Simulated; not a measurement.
# WSSe/WSSe (bilayer of trigonal-prismatic sheets): band gap by G0W0 on PBE, part 2 of 2

Aim: the quasiparticle gap of WSSe/WSSe (bilayer of trigonal-prismatic sheets), starting from PBE.

PBE, then G0W0 on it, plane waves, PAW. Known limits of the many-body steps: not at the basis limit; coarse mesh for a sheet; no spin-orbit coupling.

So far. Step 3 (Bands along the symmetry lines): The gap is indirect, with the least direct gap 0.05 eV higher.

## (4) The quasiparticle correction

G0W0 replaces the xc potential by the self-energy, built once from these orbitals. Only a window of levels is corrected, while the sums run over the empty bands that the input names. This step takes PAW set soft_1 files.

This step: G0W0 on PBE, plane waves, PAW; PAW set soft_1.

input.yaml reads:

```yaml
crystal:
  lattice:
    - [3.218727622, 0.0, 0.0]
    - [-1.609363811, 2.7874998886, 0.0]
    - [0.0, 0.0, 43.4]
  atoms:
    - { symbol: W, position: [0.3333333333, 0.6666666667, 0.4232864037] }
    - { symbol: S, position: [0.6666666667, 0.3333333333, 0.4587960503] }
    - { symbol: Se, position: [0.6666666667, 0.3333333333, 0.3836754052] }
    - { symbol: W, position: [0.3333333333, 0.6666666667, 0.5807617583] }
    - { symbol: S, position: [0.6666666667, 0.3333333333, 0.6163245948] }
    - { symbol: Se, position: [0.6666666667, 0.3333333333, 0.541170119] }
  periodic: [true, true, false]
kpoints:
  mp_grid: { grid: [6, 6, 1] }
hamiltonian:
  xc: pbe
  pseudopotentials: { kind: paw, paw: { folder: soft_1 } }
scf:
  occupations: { method: fixed }
  convergence: { dr2_threshold: 1.0e-10 }
gw:
  n_empty_bands: 574
  ecut_chi: 75.0
  qp_bands: [v2, c2]
  qp_kpoints: band_edges
  screening: { model: contour_deformation }
```

The run is started by

```sh
$ dft run input.yaml --threads 4 --pin off --max-ram 17510MiB --backend cpu --events-out ev --progress --plain --runs-dir out
```

Numbers of over 12 decimals in the logs are rounded to 6 here.

Log:

```text
[...]
Crystal: 6 atoms, lattice volume = 389.394 Å³
Basis set: ecut = 420 eV, 7717 PW (Γ)
Bands: 44, of which v1, the nominal top of the filled ones, is band 36 counted from 1 (35 counted from 0)
Symmetry: 6 space group operations
[...]
k-points: 7 of 36 (time reversal used)
[...]
SCF iter   1: F=—  HF=-33518.924373 eV  |F-HF|=—  |Δ(HF+E_count)|=         —  Δρ=2.18e-2  dr2=3.04e0  ethr=3.10e-3  ⟨swp⟩=6.9  Hψ=1523  notcnv=0  defer=36
[...]
SCF iter  19: F=-33518.179307 eV  HF=-33518.179307 eV  |F-HF|=2.18e-10  |Δ(HF+E_count)|=  9.46e-11  Δρ=4.20e-8  dr2=1.66e-11  ethr=1.00e-12  ⟨swp⟩=18.6  Hψ=1617  notcnv=0
SCF 1 converged in 19 iterations: F = -33518.179307 eV  dr2 = 1.66e-11
[...]
WARN: eigensolver did not converge (k=4): 2 band(s) unlocked after 6 eigensolves, warm-restarted (20 sweeps on the last) at ethr=1.15e-11 eV (storage-precision floor; scheduled 1.00e-12 eV) (lowest unlocked band 613, counted from 0; max residual 7.34e-4 eV among the unlocked bands, 7.34e-4 eV over every band; other slots of this pass that fall short are told together in one closing line; warning suppressed until the next SCF loop or pass starts)
G₀W₀ screening: q 1/7
[... further progress lines ...]
SCF converged after 19 iterations
Free energy (F): -33518.179307 eV
[...]
Internal energy: -33518.179307 eV  (E = F + TS)
E sigma→0 (E₀):  -33518.179307 eV
Fermi energy:    -5.057425 eV
[...]
--- Band table (eV; the first three rows and the last of 7) ---
  k-point 0: bands = [... 32 lower, -6.2651, -6.2651, -5.8032, -5.1154, -2.7549, -2.7549, -2.5064 (-2.5064°), -2.5064 (-2.5064°), ... 4 higher]
  k-point 1: bands = [... 32 lower, -6.6867, -6.5643, -5.9868, -5.4388, -3.5406, -3.0253, -2.9527, -2.6369, ... 4 higher]
  k-point 2: bands = [... 32 lower, -6.9679, -6.7685, -6.2944, -6.2201, -3.4634, -3.2180, -2.7848, -2.5433, ... 4 higher]
  k-point 6: bands = [... 32 lower, -8.1460, -7.3773, -5.7316, -5.0574, -3.9093, -3.2311, -2.7171, -1.9746, ... 4 higher]
  ° read free of the cell's end (the report's vacuum.weakly_bound_levels)
--- G₀W₀: contour deformation, 7 samples at zero and on the imaginary axis and 1 off it, 36 q-points, 574 empty bands' worth ---
  eigenvalues of the whole cell's RPA ε∞ on this k-mesh (on a slab, of 1 + 4πα/V) = 1.2434, 5.0376, 5.0376; static W/v taken at q = 0 is 0.353200
  band pass: the eigensolver left bands unlocked in 1 slot; of largest residual, k=4: 1 band unlocked, the lowest band 614 (counted from 1), max residual 4.13e-5 eV over all its bands; `*` marks the rows of those k-points, and any row can be off: every row's sums read bands of every k-point
  bands read: the sum over 610 bands ends inside a degenerate multiplet in 1 slot, whose members it reads at an even weight; the widest, k=0: bands 610 to 611 (counted from 1) at 1/2 each
  gw.qp_kpoints: band_edges: 7 of 7 stored k-points solved, in 1 pass; an edge of the gap read off the rows below is read off those points alone
    ik  band        ε_KS         Σx   Σc(E_QP)       V_xc       Z   E_QP_lin       E_QP  E_QP is
     0    35     -5.8032   -18.2378     1.0326   -17.0111  0.7387    -5.9982    -5.9974  root
     0    36     -5.1154   -18.5285     0.8375   -17.5401  0.7387    -5.2667    -5.2663  root
     0    37     -2.7549   -13.8302    -3.9650   -18.3744  0.7369    -2.1665    -2.1758  root
     0    38     -2.7549   -13.8302    -3.9650   -18.3744  0.7369    -2.1665    -2.1758  root
     1    35     -5.9868   -18.8176     1.3555   -17.2628  0.7392    -6.1870    -6.1862  root
     1    36     -5.4388   -18.8789     1.0925   -17.6288  0.7344    -5.5970    -5.5965  root
     1    37     -3.5406   -12.9337    -3.5749   -16.9477  0.7474    -3.0968    -3.1016  root
     1    38     -3.0253   -13.3768    -3.8725   -17.7583  0.7489    -2.5098    -2.5163  root
     2    35     -6.2944   -19.2198     1.8818   -17.0686  0.7389    -6.5656    -6.5637  root
     2    36     -6.2201   -18.4742     1.4703   -16.7911  0.7260    -6.4339    -6.4329  root
     2    37     -3.4634   -13.4458    -3.8446   -17.7433  0.7412    -3.0052    -3.0105  root
     2    38     -3.2180   -15.3626    -4.0094   -19.9191  0.7308    -2.6621    -2.6710  root
     3    35     -6.0089   -18.6329     1.8965   -16.4360  0.7445    -6.3115    -6.3093  root
     3    36     -5.9673   -17.9597     1.5004   -16.1701  0.7387    -6.2588    -6.2565  root
     3    37     -2.9737   -16.6370    -4.4366   -21.6705  0.7213    -2.3651    -2.3769  root
     3    38     -2.7032   -14.5261    -4.3938   -19.4118  0.7206    -2.2020    -2.2112  root
     4    35     -6.2965   -19.0898     1.7018   -17.1472  0.7387    -6.5386    -6.5372  root *
     4    36     -5.7662   -19.3104     1.3739   -17.7631  0.7318    -5.9403    -5.9396  root *
     4    37     -3.9590   -13.1247    -3.4709   -17.0150  0.7493    -3.5357    -3.5396  root *
     4    38     -3.2851   -13.3264    -3.6092   -17.3801  0.7481    -2.8360    -2.8406  root *
     5    35     -6.2393   -18.6506     1.1001   -17.3689  0.7389    -6.4215    -6.4209  root
     5    36     -5.5670   -18.6385     1.0869   -17.3724  0.7382    -5.7469    -5.7463  root
     5    37     -3.3890   -14.5916    -3.7978   -18.8660  0.7368    -2.9065    -2.9124  root
     5    38     -2.7341   -14.5653    -3.9137   -18.9641  0.7350    -2.2428    -2.2490  root
     6    35     -5.7316   -18.6284     0.5973   -17.8976  0.7418    -5.8654    -5.8651  root
     6    36     -5.0574   -18.6150     0.5905   -17.8932  0.7414    -5.1890    -5.1887  root
     6    37     -3.9093   -15.6333    -3.6486   -19.8030  0.7390    -3.3819    -3.3882  root
     6    38     -3.2311   -15.6364    -3.6478   -19.8097  0.7381    -2.6993    -2.7057  root
```

Elapsed: 13 min, on 4 threads of Arm Neoverse V1, shared host; peak memory 7.4 GiB; 50 min of CPU time.

Numbers from this step:

```
bands summed                                 : 610
plane waves in the screening matrix          : 553
q-points in the mesh                         : 36
G0W0 gap on the mesh                         : 1.649 eV
k of the valence top                         : 0.3333, 0.3333, 0
k of the conduction bottom                   : 0.1667, 0.1667, 0
starting gap on the mesh                     : 1.098 eV
Z at the valence top                         : 0.7414
Z at the conduction bottom                   : 0.7493
least direct G0W0 gap on the computed points : 1.800 eV
```

The gap on the mesh goes from 1.10 eV to 1.65 eV, a correction of +0.55 eV. Between the two edge states, bare exchange in place of the xc potential would open the gap by 4.61 eV, and correlation takes back 4.06 eV.

Limits: finite bands, cutoff and mesh; coarse mesh for a sheet; no spin-orbit coupling. v1 is the top filled band, c1 the lowest empty one. The levels before and after the correction (eV, zero at the valence-band top of each column):

```
           conduction bottom  valence top
Kohn-Sham               1.10         0.00
     G0W0               1.65         0.00
```

```
                        level  occupation  energy (eV)
Kohn-Sham  (0.167 0.167 0) v2           2       -1.239
Kohn-Sham  (0.167 0.167 0) v1           2       -0.709
Kohn-Sham  (0.167 0.167 0) c1           0        1.098
Kohn-Sham  (0.167 0.167 0) c2           0        1.772
Kohn-Sham  (0.333 0.333 0) v2           2       -0.674
Kohn-Sham  (0.333 0.333 0) v1           2        0.000
Kohn-Sham  (0.333 0.333 0) c1           0        1.148
Kohn-Sham  (0.333 0.333 0) c2           0        1.826
     G0W0  (0.167 0.167 0) v2           2       -1.349
     G0W0  (0.167 0.167 0) v1           2       -0.751
     G0W0  (0.167 0.167 0) c1           0        1.649
     G0W0  (0.167 0.167 0) c2           0        2.348
     G0W0  (0.333 0.333 0) v2           2       -0.676
     G0W0  (0.333 0.333 0) v1           2        0.000
     G0W0  (0.333 0.333 0) c1           0        1.800
     G0W0  (0.333 0.333 0) c2           0        2.483
```

The parts of the quasiparticle energy at the two band edges (eV; QP = start + Σx + Σc − Vxc):

```
 run               edge  start      Σx     Σc     Vxc     Z     QP
G0W0        valence top  -5.06  -18.61   0.59  -17.89  0.74  -5.19
G0W0  conduction bottom  -3.96  -13.12  -3.47  -17.02  0.75  -3.54
```

## (5) Spin-orbit coupling

The many-body steps leave out spin-orbit coupling, so its effect is taken from a two-component run, with twice the bands.

This step: DFT, PBE with spin-orbit coupling, plane waves, PAW; PAW set soft_1.

Edit input.yaml of step 4 so:

```diff
@@ -14,14 +14,26 @@
 kpoints:
-  mp_grid: { grid: [6, 6, 1] }
+  mp_grid: { grid: [9, 9, 1] }
+  band_path:
+    path:
+      - [0.0, 0.0, 0.0]
+      - [0.5, 0.0, 0.0]
+      - [0.3333333333, 0.3333333333, 0.0]
+      - [0.1666666667, 0.1666666667, 0.0]
+    npoints: 1
 hamiltonian:
   xc: pbe
-  pseudopotentials: { kind: paw, paw: { folder: soft_1 } }
+  pseudopotentials: { kind: paw_fr, paw: { folder: soft_1 } }
 scf:
-  occupations: { method: fixed }
-  convergence: { dr2_threshold: 1.0e-10 }
-gw:
-  n_empty_bands: 574
-  ecut_chi: 75.0
-  qp_bands: [v2, c2]
-  qp_kpoints: band_edges
-  screening: { model: contour_deformation }
+  occupations: { method: fermi_dirac, width: 0.02 }
+  n_extra_bands: 12
+magnetization:
+  noncollinear: true
+  spin_orbit: true
+output:
+  eigenvalues: true
+  forces: true
+  stress: true
+  write_density: true
+  write_potential: true
+  elf: true
+  volumetric_format: npy
```

Log:

```text
[...]
non-collinear run that drives no moment, with spin-orbit: no starting moment large enough to seed its density (crystal.atoms[].spin), no starting occupations that ask for one, no magnetisation constraint and no magnetic field, so the semilocal B_xc is pinned to zero
Crystal: 6 atoms, lattice volume = 389.394 Å³
Basis set: ecut = 420 eV, 7717 PW (Γ), exchange–correlation on 48×48×600 points (8 copies of the dense FFT grid, shifted against one another)
Bands: 84, of which v1, the nominal top of the filled ones, is band 72 counted from 1 (71 counted from 0)
Symmetry: 6 space group operations + 6 with time reversal
[...]
k-points: 12 of 81 (time reversal used)
Projection manifold: j_resolved (fully-relativistic pseudo-atomic orbitals)
[...]
SCF iter   1: F=—  HF=-33568.552717 eV  |F-HF|=—  |Δ(HF+E_count)|=         —  Δρ=2.25e-2  dr2=3.14e0  dr2_m=0.00e0 (ungated)  ethr=3.10e-3  |M|=0.00e0 ∫|m|=0.00e0 μB  |m|>n=0.0e0 m-floor=0.0e0 τ_xc=0.0e0  β_m=0.30  ⟨swp⟩=12.2  Hψ=6708  notcnv=0
[...]
spin=Noncollinear: Resta preconditioning applied to the charge; magnetization (m_x, m_y, m_z) channels mix plain (no charge-response kernel on spin).
SCF iter   2: F=—  HF=-33568.015746 eV  |F-HF|=—  |Δ(HF+E_count)|=   5.37e-1  Δρ=1.46e-2  dr2=1.05e0  dr2_m=0.00e0 (ungated)  ethr=3.10e-3  |M|=0.00e0 ∫|m|=0.00e0 μB  |m|>n=0.0e0 m-floor=0.0e0 τ_xc=0.0e0  β_m=0.44  ⟨swp⟩=3.7  Hψ=1637  notcnv=0  defer=68
[...]
SCF iter  13: F=-33567.756443 eV  HF=-33567.756443 eV  |F-HF|=4.41e-9  |Δ(HF+E_count)|=   3.52e-8  Δρ=1.99e-6  dr2=4.06e-8  dr2_m=0.00e0 (ungated)  ethr=1.39e-10  |M|=0.00e0 ∫|m|=0.00e0 μB  |m|>n=0.0e0 m-floor=0.0e0 τ_xc=0.0e0  ⟨swp⟩=27.4  Hψ=11849  notcnv=0
SCF 1 converged in 13 iterations: F = -33567.756443 eV  dr2 = 4.06e-8
[...]
SCF converged after 13 iterations
Magnetization: |M| = 0.0000 μB,  M = (+0.0000, +0.0000, +0.0000) μB
Absolute magnetization: 0.0000 μB (∫|m|)
  site 0: m = (+0.0000, +0.0000, +0.0000) μB, |m| = 0.0000 μB  (R = 1.00 Å)
  site 1: m = (+0.0000, +0.0000, +0.0000) μB, |m| = 0.0000 μB  (R = 1.00 Å)
  site 2: m = (+0.0000, +0.0000, +0.0000) μB, |m| = 0.0000 μB  (R = 1.04 Å)
  site 3: m = (+0.0000, +0.0000, +0.0000) μB, |m| = 0.0000 μB  (R = 1.00 Å)
  site 4: m = (+0.0000, +0.0000, +0.0000) μB, |m| = 0.0000 μB  (R = 1.00 Å)
  site 5: m = (+0.0000, +0.0000, +0.0000) μB, |m| = 0.0000 μB  (R = 1.04 Å)
Free energy (F): -33567.756443 eV
[...]
Internal energy: -33567.756443 eV  (E = F + TS)
E sigma→0 (E₀):  -33567.756443 eV
Fermi energy:    -4.428015 eV
[...]
--- Forces (eV/Å), atoms counted from 1 ---
  atom   1  W      0.00000000    -0.00000000    -0.04834213
  atom   2  S     -0.00000000    -0.00000000     0.01080944
  atom   3  Se     0.00000000     0.00000000    -0.13173806
  atom   4  W      0.00000000    -0.00000000     0.06273463
  atom   5  S      0.00000000     0.00000000     0.11413295
  atom   6  Se     0.00000000     0.00000000    -0.00754310
  max |Σ_I F_I| component: 5.37e-5 eV/Å
--- 2D stress c σ (N/m, compression-positive) ---
        4.076082       0.000000       0.000000
       -0.000000       4.076082       0.000000
        0.000000       0.000000       0.000000
  P = ½ c Tr σ = 4.0761 N/m
--- Band table (eV; the first three rows and the last of 12) ---
  k-point 0: bands = [... 68 lower, -5.7660, -5.7660, -5.0632, -5.0632, -2.8404, -2.8404, -2.7522, -2.7522, ... 8 higher]
  k-point 1: bands = [... 68 lower, -5.8162, -5.7756, -5.2141, -5.1832, -3.2242, -3.1809, -2.9733, -2.8848, ... 8 higher]
  k-point 2: bands = [... 68 lower, -6.2741, -6.2600, -5.7190, -5.6915, -3.8052, -3.6500, -3.1494, -3.1455, ... 8 higher]
  k-point 11: bands = [... 68 lower, -5.9405, -5.5099, -5.2593, -4.8295, -3.9554, -3.9173, -3.2716, -3.2323, ... 8 higher]
  ° read free of the cell's end (the report's vacuum.weakly_bound_levels)
```

The job ended after 79 s (4 threads; peak memory 2.7 GiB; 5.1 min of CPU time).

This step gave:

| Item | Value |
| --- | --- |
| gap | 0.7673 eV |
| valence top at | K |
| conduction bottom at | k = (0.167, 0.167, 0.000) |
| least direct gap | 0.8741 eV |
| cell height | 43.4 Å |
| thickness between outer atoms | 10.10 Å |
| ionisation potential (top face) | 5.541 eV |
| electron affinity (top face) | 4.773 eV |

The gap stands −0.33 eV against PBE.

With spin-orbit coupling the PBE gap goes from 1.094 eV to 0.767 eV, a change of −0.327 eV, read at the same corners and edge points and on the mesh. Added to the G0W0 gap, 1.649 eV, it gives 1.322 eV.

## (6) What came out

```
PBE gap                    : 1.09 eV, indirect
G0W0 gap on the mesh       : 1.65 eV, from k = (0.333, 0.333, 0.000) to k = (0.167, 0.167, 0.000)
with the spin-orbit change : 1.32 eV
GW settings                : 6×6×1 mesh, 574 empty bands, screening to 75 eV, PAW set soft_1 files
known limits               : not at the basis limit; coarse mesh for a sheet
```

**Reading.** G0W0 changes the gap by +0.55 eV, from 1.10 eV to 1.65 eV on the mesh: the valence edge shifts by −0.13 eV and the conduction edge by +0.42 eV on the run's own scale; in a sheet such absolute shifts are far from their band limit. Z is 0.74 and 0.75 at the edges, as usual for well-defined quasiparticles. The GW step took 13 min, about 47 times the 16 s of the PBE step. The run is at finite bands, cutoff and mesh; with a second rung (268 bands and 41 eV gave 1.62 eV, 610 bands and 75 eV 1.65 eV), a line in one over the bands estimates the limit at 1.67 eV on this mesh. The mesh in the plane is coarse for a sheet; gap and any exciton binding can still move on denser ones.

[Paths, hosts, dates, memory and timing lines, banners, echoed tables and standing remarks are left out of the program output.]

[Logs are printed without paths, hosts, clocks, repeated set-up lines and the standing remarks that a program may print on its own settings, such as how far it seeks lower states.]

[Runs of the session that timed out or met a known fault of the program may be left out.]

[Cells called generated may have been cut or substituted from an entry of the Crystallography Open Database or the Materials Project.]

[Hosts, paths, dates, database ids (printed as entryN), source tags and the programs' standing remarks are cut or masked in the printed files.]
